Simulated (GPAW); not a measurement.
# Near-edge structure at the Cr K edge of Cr (Chromium, Im-3m)

How does the Cr K edge of Cr (Chromium, Im-3m) move when the bonds are compressed or stretched?

Method: X-ray absorption from dipole matrix elements to empty bands, plane-wave PAW PBE, in GPAW 26.7.0.

## 1. The structure

The structure is cubic, space group Im-3m (No. 229). Conventional cell: a = 2.884 Å, b = 2.884 Å, c = 2.884 Å, α = 90.00°, β = 90.00°, γ = 90.00°. Nearest to Cr lie 8 Cr at 2.50 Å.

Coordinates:

```cif
data_structure
_symmetry_space_group_name_H-M 'Im-3m'
_symmetry_Int_Tables_number 229
_cell_length_a 2.8839
_cell_length_b 2.8839
_cell_length_c 2.8839
_cell_angle_alpha 90.000
_cell_angle_beta 90.000
_cell_angle_gamma 90.000
_cell_volume 23.99
loop_
_atom_site_label
_atom_site_type_symbol
_atom_site_symmetry_multiplicity
_atom_site_Wyckoff_symbol
_atom_site_fract_x
_atom_site_fract_y
_atom_site_fract_z
_atom_site_occupancy
Cr1 Cr 2 a 0.00000 0.00000 0.00000 1
```

## 2. The field without a hole

A plain self-consistent run shows whether there is a gap and which moments survive; both decide the set-up of the core-hole run.

scf.py reads:

```python
import numpy as np
from ase import Atoms
from ase.parallel import parprint, paropen
from gpaw import GPAW, PW, FermiDirac, Mixer, MixerDif, setup_paths
from gpaw.test import gen
setup_paths.insert(0, '.')
gen('Cr', name='nch1s', xcname='PBE', corehole=(1, 0, 0), write_xml=True)
from gpaw.mpi import world
world.barrier()

atoms = Atoms('Cr',
    cell=[[-1.44195, 1.44195, 1.44195],
     [1.44195, -1.44195, 1.44195],
     [1.44195, 1.44195, -1.44195]],
    scaled_positions=[[0, 0, 0]],
    magmoms=[3.0],
    pbc=True)
atoms.calc = calc = GPAW(legacy_gpaw=True, mode=PW(430, force_complex_dtype=True), xc='PBE', setups={0: 'nch1s'},
    kpts={'size': (12, 12, 12), 'gamma': True}, occupations=FermiDirac(0.05),
    charge=0, mixer=MixerDif(0.05, 8, 50), maxiter=150,
    convergence={'density': 0.0001, 'eigenstates': 1e-6}, txt='scf.txt')
energy = atoms.get_potential_energy() + calc.get_reference_energy()
ef = calc.get_fermi_level()
out = dict(energy=energy, fermi=ef, forces=atoms.get_forces().tolist(), magmoms=atoms.get_magnetic_moments().tolist())
parprint(f'all-electron energy {energy:.4f} eV, Fermi level {ef:.4f} eV')
ev = np.array([[calc.get_eigenvalues(k, s) for k in range(len(calc.get_ibz_k_points()))] for s in range(calc.get_number_of_spins())])
out['homo'], out['lumo'], out['counts'] = ev[ev < ef].max(), ev[ev > ef].min(), sorted(set((ev < ef).sum((0, 2)).tolist()))
out['filled'] = (ev[:, 0] < ef).sum(1).tolist()
import json
with paropen('out.json', 'w') as f:
    json.dump(out, f)
```

Started as:

```
OMP_NUM_THREADS=1 mpirun -n 4 gpaw python scf.py
```

Numbers of over 12 decimals in the logs are rounded to 6 here.

Output:

```text
Input parameters:
  convergence: {density: 0.0001,
                eigenstates: 1e-06}
  kpts: {gamma: True,
         size: (12, 12, 12)}
  maxiter: 150
  mixer: {backend: pulay,
          beta: 0.05,
          method: difference,
          nmaxold: 8,
          weight: 50}
  mode: {ecut: 430.0,
         force_complex_dtype: True,
         name: pw}
  occupations: {fixmagmom: False,
                name: fermi-dirac,
                width: 0.05}
  setups: {0: nch1s}
  xc: PBE

Initialize ...

[... PAW data sets ...]

Reference energy: -28582.377966  # eV

Spin-polarized calculation.
Initial magnetic moment: 3.000000

[... convergence settings ...]
Symmetries present (total): 48
  [... symmetry matrices ...]

1728 k-points: 12 x 12 x 12 Monkhorst-Pack grid + [1/24,1/24,1/24]
72 k-points in the irreducible part of the Brillouin zone
       k-points in crystal coordinates                weights
   0:    -0.00000000   -0.00000000   -0.00000000          1/1728
   1:     0.08333333   -0.00000000   -0.00000000         12/1728
   2:     0.08333333    0.08333333   -0.08333333          6/1728
   3:     0.16666667   -0.00000000   -0.08333333         24/1728
   4:     0.16666667   -0.00000000   -0.00000000         12/1728
   5:     0.16666667    0.08333333   -0.08333333         24/1728
   6:     0.16666667    0.16666667   -0.16666667          6/1728
   7:     0.25000000   -0.08333333   -0.08333333          8/1728
   8:     0.25000000   -0.00000000   -0.08333333         48/1728
   9:     0.25000000   -0.00000000   -0.00000000         12/1728
          ...
  71:     0.50000000    0.50000000    0.50000000          1/1728

Wave functions: Plane wave expansion
  Cutoff energy: 430.000 eV
  Number of coefficients (min, max): 225, 250
  Pulay-stress correction: 0.000000 eV/Ang^3 (de/decut=0.000000)
  Using FFTW library
  Wavefunction extrapolation:
    Improved wavefunction reuse through dual PAW basis

Occupation numbers: Fermi-Dirac:
  width: 0.0500  # eV

Eigensolver
   Davidson(niter=2)

Densities:
  Coarse grid: 12*12*12 grid
  Fine grid: 24*24*24 grid
  Total Charge: 0.000000

Density mixing:
  Method: difference
  Backend: pulay
  Linear mixing parameter: 0.05
  old densities: 8
  Width of damping distribution: 1.1
  Damping of long wavelength oscillations: 50

[... Hamiltonian set-up ...]
Number of atoms: 1
Number of atomic orbitals: 9
Number of bands in calculation: 9
Number of valence electrons: 6
Bands to converge: occupied

... initialized

Initializing position-dependent things.

Density initialized from atomic densities
Creating initial wave functions:
  9 bands from LCAO basis set

       Cr

Atomic positions and initial magnetic moments

Positions:
   0 Cr     0.000000    0.000000    0.000000    ( 0.0000,  0.0000,  3.0000)

Unit cell:
           periodic     x           y           z      points  spacing
  1. axis:    yes   -1.441950    1.441950    1.441950    12     0.1699
  2. axis:    yes    1.441950   -1.441950    1.441950    12     0.1699
  3. axis:    yes    1.441950    1.441950   -1.441950    12     0.1699

  Lengths:   2.497531   2.497531   2.497531
  Angles:  109.471221 109.471221 109.471221

Effective grid spacing dv^(1/3) = 0.1907

iter:   1    -8.388357                   +2.9978
iter:   2    -9.126290   -1.65  -1.20    +1.6820
iter:   3    -9.594397   -1.97  -1.15    -0.4635
iter:   4    -9.520795   -0.69  -1.03    +0.0907
iter:   5    -9.888138   -1.18  -1.34    +0.0263
iter:   6    -9.365044   -1.03  -1.08    +0.0153
iter:   7    -9.382564   -2.64  -1.81    +0.0028
iter:   8    -9.372176   -3.16  -1.74    +0.0005
iter:   9    -9.358359   -2.13  -1.84    -0.0005
iter:  10    -9.358607   -3.82  -2.73    -0.0002
iter:  11    -9.358509c  -4.35  -2.81    -0.0002
iter:  12    -9.358478c  -4.67  -3.10    -0.0001
iter:  13    -9.358479c  -5.12  -3.13    -0.0001
iter:  14    -9.358480c  -5.59  -3.60    -0.0000
iter:  15    -9.358468c  -5.41  -3.57    +0.0000
iter:  16    -9.358468c  -6.08c -4.14c   -0.0000

Converged after 16 iterations.

Dipole moment: (0.000000, -0.000000, 0.000000) |e|*Ang

Total magnetic moment: (0.000000, 0.000000, -0.000000)
Local magnetic moments:
   0 Cr ( 0.000000,  0.000000,  0.000001)

Energy contributions relative to reference atoms: (reference = -28582.377966)

Kinetic:        -19.194124
Potential:      +12.544591
External:        +0.000000
XC:              -2.941765
Entropy (-ST):   -0.004305
Local:           +0.234982
SIC:             +0.000000
--------------------------
Free energy:     -9.360620
Extrapolated:    -9.358468

Spin contamination: 0.000002 electrons
Showing only first 2 kpts
                      Up                     Down
 Kpt  Band  Eigenvalues  Occupancy  Eigenvalues  Occupancy
  0     1      9.88793    1.00000      9.88793    1.00000
  0     2      9.88793    1.00000      9.88793    1.00000
  0     3      9.88794    1.00000      9.88794    1.00000
  0     4     11.79960    0.00000     11.79960    0.00000

  1     1      9.77977    1.00000      9.77977    1.00000
  1     2      9.86692    1.00000      9.86691    1.00000
  1     3     10.07945    1.00000     10.07945    1.00000
  1     4     11.68516    0.00000     11.68516    0.00000

Fermi level: 10.72182

No gap
No difference between direct/indirect transitions

Forces in eV/Ang:
  0 Cr    0.00000    0.00000   -0.00000
Scalar-relativistic atomic PBE calculation for Cr (Chromium, Z=24)
Core hole in 1s state (1s occupation: 2.0)
600 radial gridpoints.
|------------------------------------------------|
|------------------------------------------------|
[... the atom generator's iteration count ...]

Energy contributions:
-------------------------
Kinetic:    +1060.806694
XC:           -48.606576
Potential:  -2062.583143
-------------------------
Total:      -1050.383025

state      eigenvalue         ekin         rmax
-----------------------------------------------
1s^2.0 :  -216.056369   282.903328        0.042
2s^2.0 :   -24.512317    50.458599        0.243
2p^6.0 :   -20.605855    49.061125        0.198
3s^2.0 :    -2.718541    10.569989        0.777
3p^6.0 :    -1.670101     9.052919        0.798
3d^5.0 :    -0.107043     4.683929        0.840
4s^1.0 :    -0.147241     0.838960        2.755
4p^0.0 :    -0.036344     0.348249        3.931
-----------------------------------------------
(units: Bohr and Hartree)

Generating PAW setup
Kinetic energy of the core from tauc = 1043.183958
Cutoffs:
rc(s)=2.200
rc(p)=2.300
rc(d)=2.100
rc(vbar)=1.890
rc(comp)=2.100
rc(nct)=2.300

Kinetic energy of the core states: 1036.548088
Charge: 0.0
Core electrons: 18.0
Valence electrons: 6.0
Pseudo-core charge: 1.298640
Shape function alpha=2.268
Pseudo-electron charge 4.689105
state    eigenvalue         norm
--------------------------------
4s(1) :    -0.147241     0.994277
*s    :     0.852759
4p(0) :    -0.036344     0.993369
*p    :     0.963656
3d(5) :    -0.107043     0.479238
*d    :     0.892957
--------------------------------

Diagonalizing with gridspacing h=0.050

state   all-electron     PAW
-------------------------------
4s:      -0.147241    -0.147294
4p:      -0.036344    -0.036253
3d:      -0.107043    -0.107464
*f:                    0.065253
-------------------------------
all-electron energy -28591.7364 eV, Fermi level 10.7218 eV
```

It took 4.8 s on 4 MPI ranks of Intel Xeon 6975P-C (Granite Rapids), shared host; peak memory 0.17 GiB.

The mesh shows no gap, so the system is treated as a metal and the core electron is put at the Fermi level (neutral cell).

## 3. Reference energy of the supercell

The photon energy needs a difference of total energies, so the cell and mesh of the coming hole run are first run without a hole.

scf.py: that of step 2 with these lines changed.

```diff
@@ -10,11 +10,25 @@
 
-atoms = Atoms('Cr',
-    cell=[[-1.44195, 1.44195, 1.44195],
-     [1.44195, -1.44195, 1.44195],
-     [1.44195, 1.44195, -1.44195]],
-    scaled_positions=[[0, 0, 0]],
-    magmoms=[3.0],
+atoms = Atoms('Cr15',
+    cell=[[-4.32585, -4.32585, 1.44195],
+     [-4.32585, 4.32585, -1.44195],
+     [4.32585, -1.44195, -4.32585]],
+    scaled_positions=[[0, 0, 0],
+     [0.06666667, 0.46666667, 0.2],
+     [0.2, 0.4, 0.6],
+     [0.13333333, 0.93333333, 0.4],
+     [0.33333333, 0.33333333, 0],
+     [0.26666667, 0.86666667, 0.8],
+     [0.46666667, 0.26666667, 0.4],
+     [0.4, 0.8, 0.2],
+     [0.6, 0.2, 0.8],
+     [0.53333333, 0.73333333, 0.6],
+     [0.73333333, 0.13333333, 0.2],
+     [0.66666667, 0.66666667, 0],
+     [0.86666667, 0.06666667, 0.6],
+     [0.8, 0.6, 0.4],
+     [0.93333333, 0.53333333, 0.8]],
+    magmoms=[3.0, 3.0, 3.0, 3.0, 3.0, 3.0, 3.0, 3.0, 3.0, 3.0, 3.0, 3.0, 3.0, 3.0, 3.0],
     pbc=True)
 atoms.calc = calc = GPAW(legacy_gpaw=True, mode=PW(430, force_complex_dtype=True), xc='PBE', setups={0: 'nch1s'},
-    kpts={'size': (12, 12, 12), 'gamma': True}, occupations=FermiDirac(0.05),
+    kpts={'size': (5, 5, 5), 'gamma': True}, occupations=FermiDirac(0.1),
     charge=0, mixer=MixerDif(0.05, 8, 50), maxiter=150,
```

Output:

```text
Input parameters:
  convergence: {density: 0.0001,
                eigenstates: 1e-06}
  kpts: {gamma: True,
         size: (5, 5, 5)}
  maxiter: 150
  mixer: {backend: pulay,
          beta: 0.05,
          method: difference,
          nmaxold: 8,
          weight: 50}
  mode: {ecut: 430.0,
         force_complex_dtype: True,
         name: pw}
  occupations: {fixmagmom: False,
                name: fermi-dirac,
[...]
*s    :     0.852759
4p(0) :    -0.036344     0.993369
*p    :     0.963656
3d(5) :    -0.107043     0.479238
*d    :     0.892957
--------------------------------

Diagonalizing with gridspacing h=0.050

state   all-electron     PAW
-------------------------------
4s:      -0.147241    -0.147294
4p:      -0.036344    -0.036253
3d:      -0.107043    -0.107464
*f:                    0.065253
-------------------------------
all-electron energy -428875.9875 eV, Fermi level 10.7215 eV
[key lines of the parts left out:]
Converged after 27 iterations.
Dipole moment: (0.000000, 0.000000, -0.000000) |e|*Ang
Free energy:   -140.521862
Fermi level: 10.72150
```

Elapsed: 1.8 min, on 4 MPI ranks; peak memory 0.67 GiB; 7.2 min of CPU time.

Reference energy: -428875.987 eV with the cores included.

(Continued in part 2 of 3.)

[Banner, clock and machine lines of the logs are left out without a mark of their own.]

[Logs are printed without paths, hosts, clocks, repeated set-up lines and the standing remarks that a program may print on its own settings, such as how far it seeks lower states.]

[Hosts, paths, dates, database ids (printed as entryN), source tags and the programs' standing remarks are cut or masked in the printed files.]

[Lists of maxima count a maximum above −3 eV only where it reaches 4 % of the highest in the window and stands out from its surroundings by 2 % of it (1.5 % where it reaches 55 %); shoulders and weaker maxima are passed over, and of the rest the first, up to two pre-edge ones and the few strongest are named.]
